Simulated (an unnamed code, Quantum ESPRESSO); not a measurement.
# Fowler-Nordheim slope, current and fitted tunnelling mass of rock-salt NaI along [001]

Tunnelling masses of insulators are commonly read from the slope of a Fowler-Nordheim plot, on the assumption that the band in the gap is parabolic. Sodium iodide, a direct-gap ionic crystal, lets us test that assumption for electrons injected deep below the conduction edge. We want the slope, the current at one field, and the mass that a fit would return.

## The exponent

Take the injecting Fermi level as the zero of energy. A field F tilts the conduction edge to

Φ − eFz,

so at zero parallel momentum an electron at the Fermi level leaves the barrier at w = Φ/eF. In the WKB approximation its transmission is exp(−G), with G = 2∫κ dz. The depth below the local edge is ε = Φ − eFz, hence dz = −dε/eF and

G = (2/eF) ∫₀^Φ κ(ε) dε.

Up to here any branch κ(ε) is allowed. The parabolic approximation, κ = √(2mε)/ħ, gives

G = (2/eF) (√(2m)/ħ) (2/3) Φ^(3/2) = B/F,

B = 4√(2m) Φ^(3/2)/(3ħe).

## The supply of electrons

Let W be the distance of an electron's normal energy below the Fermi level. Its barrier is Φ + W. To first order in W,

G(Φ + W) ≈ B/F + W/d, 1/d = 2κ(Φ)/eF, d = ħeF/(2√(2mΦ)).

For a free-electron metal at zero temperature, v_z dk_z = dE_z/ħ, and the parallel states contribute (2πm₀/ħ²) times the available parallel energy, which is W. With two spins,

J = [e m₀/(2π²ħ³)] e^(−B/F) ∫₀^∞ W e^(−W/d) dW = [e m₀ d²/(2π²ħ³)] e^(−B/F).

The upper limit is infinite because d is much smaller than the metal's Fermi energy. Inserting d gives

J = A F² exp(−B/F), A = e³m₀/(8πh m Φ).

This sum lets transmission depend only on the normal energy in the metal. If parallel momentum is conserved and the film has an isotropic mass m, the barrier grows by ħ²k∥²/2m instead. The parallel integral then brings m in place of m₀, and the factor m₀/m disappears from A.

## The mass at the edge

The mass comes from a propagating state at a finite energy δ_c above the edge, where the band is no longer quite parabolic. Two edges separated by E_g and coupled by a term Pk obey δ(δ + E_g) = P²k². Dividing by E_g, and naming the mass by the limit of small k, we have

ħ²k²/2m_c = δ(1 + δ/E_g), with ħ²/2m_c = P²/E_g.

| quantity | symbol | value | unit | origin |
| --- | --- | --- | --- | --- |
| gap between the two band edges, from the levels of the ground-state run; both lie at this parallel wavevector | E_g | 3.380 | eV | computed [1] |
| energy above the conduction edge of a propagating state of the lightest conduction band | δ_c | 0.2196 | eV | computed [2] |
| its wavevector along the normal, counted from the extremum at the zone centre | k_c | 0.1232 | 1/Å | computed [2] |
| barrier: conduction edge above the injecting Fermi level | Φ | 1.7 | eV | chosen condition |
| field in the film | F | 4.4 | MV/cm | chosen condition |
| smallest decay constant among the other parallel wavevectors computed, at (0.5, 0), 1.70 eV under this conduction edge | κ_other | 0.403 | 1/Å | computed [2] |
| decay constant of the branch treated, same energy | κ_this | 0.248 | 1/Å | computed [2] |

[1] Computed: Quantum ESPRESSO 7.5, plane-wave DFT, LDA, PseudoDojo norm-conserving pseudopotentials.

[2] Computed: Quantum ESPRESSO 7.5, complex band structure by pwcond; plane-wave DFT, LDA, PseudoDojo norm-conserving pseudopotentials.

Constants: ħ^2/2m_0 = 3.81 eV Å²; e = 1.6022×10⁻¹⁹ C; h = 6.6261×10⁻³⁴ J s.

At the injection depth the branch at zero parallel momentum decays more slowly than the other one listed, 0.248 against 0.403 Å⁻¹, which supports treating it as the main channel.

## The numbers for NaI

The conduction mass is

m_c = (ħ²/2m₀) k_c² / [δ_c(1 + δ_c/E_g)]

m_c/m₀ = 3.810 × 0.1232² / [0.2196 × (1 + 0.2196/3.380)] = 0.2473.

For the slope, √(2m_c)/ħ is the square root of m_c/m₀ divided by ħ²/2m₀. The result is in V/Å, and 1 V/Å = 100 MV/cm:

B = (4/3) × √(0.2473/3.810) × 1.700^(3/2) × 100 = 75.29 MV/cm.

The triangle has the width

w = Φ/eF = (1.700/4.400) × 100 = 38.6 Å.

A thinner film would pass electrons directly through a trapezoid, and this law would not apply.

With Φ in volts, one factor e cancels in the prefactor:

A = e²/(8πhΦ m_c/m₀)

A = (1.6022×10⁻¹⁹)² / (8π × 6.6261×10⁻³⁴ × 1.700 × 0.2473) = 3.667×10⁻⁶ A/V².

With the field in V/cm, the current density is

J = 3.667×10⁻⁶ × (4.400×10⁶)² × exp(−75.29/4.400)

J = 3.667×10⁻⁶ × (4.400×10⁶)² × 3.704×10⁻⁸ = 2.63 A/cm².

## The slope without the parabola

The fuller calculation supplies κ(ε) from the complex band structure in the LDA.

The computed evanescent branch under the conduction edge (computed: Quantum ESPRESSO 7.5, complex band structure by pwcond; plane-wave DFT, LDA, PseudoDojo norm-conserving pseudopotentials):

| depth below the edge (eV) | κ (1/Å) |
| --- | --- |
| 0.02000 | 0.03800 |
| 0.2600 | 0.1270 |
| 0.5000 | 0.1690 |
| 0.7400 | 0.1980 |
| 0.9800 | 0.2190 |
| 1.220 | 0.2330 |
| 1.460 | 0.2430 |
| 1.700 | 0.2480 |

We integrate by trapezoids between the tabulated points. From the edge to the first point, where κ rises as a square root, the area is two thirds of κ times the depth. The total is I_ref = 0.3202 eV/Å, and

B_ref = 2I_ref/e = 2 × 0.3202 × 100 = 64.04 MV/cm.

Since B varies as √m, a parabolic fit with the correct Φ would return

m_app = m_c(B_ref/B)² = 0.2473 × (64.04/75.29)² = 0.179 m₀.

| quantity | by hand | reference | unit | hand value less reference |
| --- | --- | --- | --- | --- |
| Fowler-Nordheim slope; reference: WKB over the computed branch | 75.29 | 64.04 (a) | MV/cm | +11.2 (+17.6 %) |
| current density; reference: the same prefactor with the slope of the computed branch | 2.63 | 33.9 (a) | A/cm² | −31.3 (factor 0.078) |

(a) Full calculation, as in [2].

The reference current uses the same A, so its difference comes wholly from the exponent: 11.2 MV/cm divided by the field is about 2.5, a factor of roughly thirteen in current.

## What the miss says about NaI

The parabola gives too steep a slope because the evanescent branch must bend back towards the valence band. The two-band law shows that this is large enough to explain the miss. Inside the gap δ = −ε, so κ is proportional to √[ε(1 − ε/E_g)], and the injection level lies almost at mid-gap. With x = ε/E_g, the area under √[x(1 − x)] from 0 to 1/2 is a quarter disc, π/16; the parabola gives √2/6. Their ratio is about 0.83, while the computed branch gives about 0.85. The other errors in the slope are small: trapezoids under this concave curve lose about one per cent of the area, and a mismatch of a few meV between the two runs' energy scales moves m_c by a per cent or two.

The fitted mass is therefore an average over the branch, not the mass at the edge. For shallow injection √(1 − ε/E_g) ≈ 1 − ε/2E_g, and the mean of ε weighted by √ε is 3Φ/5. The slope thus falls below the parabola by a fraction of about 3Φ/10E_g, and the fitted mass by twice that. Deeper injection returns a lighter mass.

In the real crystal the effect should be weaker at the same Φ. For alkali halides the LDA typically misses roughly a third to nearly a half of the gap. A wider gap makes Φ/E_g smaller, which would bring the shortfall in slope to about a tenth. At fixed coupling P it also raises m_c in proportion to E_g, so both slopes grow. This argument neglects other bands, but it warns that the current could be lower by orders of magnitude, since the slope stands in the exponent. Spin-orbit coupling, left out here, raises the iodine-derived valence edge and so narrows the gap; leaving it out hides a small part of the LDA's gap error.

The current has further doubts. Conserving parallel momentum would lower A about fourfold, whereas using the computed κ(Φ) in d would raise the reference current by not quite a factor of two. Image-force lowering and the thermal tail, both omitted, raise the current; the former acts in the exponent. A real electrode would also fix Φ through its band offset, which is chosen here.

For the LDA crystal, then, the slope to use is 64.04 MV/cm, the current is some tens of A/cm² within the stated prefactor, and a fit returns 0.179 m₀ although the edge mass is 0.2473 m₀. The bending of the branch is the result that carries over to real NaI; the absolute current is not a prediction for it.

Wall times in the study that this comes from, which may hold more runs than are used here (LDA, NaI, 4 atoms), on shared hosts:

| program | run | k-mesh | cutoff | hardware | wall time |
| --- | --- | --- | --- | --- | --- |
| unnamed code | SCF and transmission | 6×6×4 | 420 eV | 2 threads of Intel Xeon Platinum 8488C (Sapphire Rapids) | 19 s |

Each time is that of one step. Some steps read the files of earlier runs, which need not all be listed here.
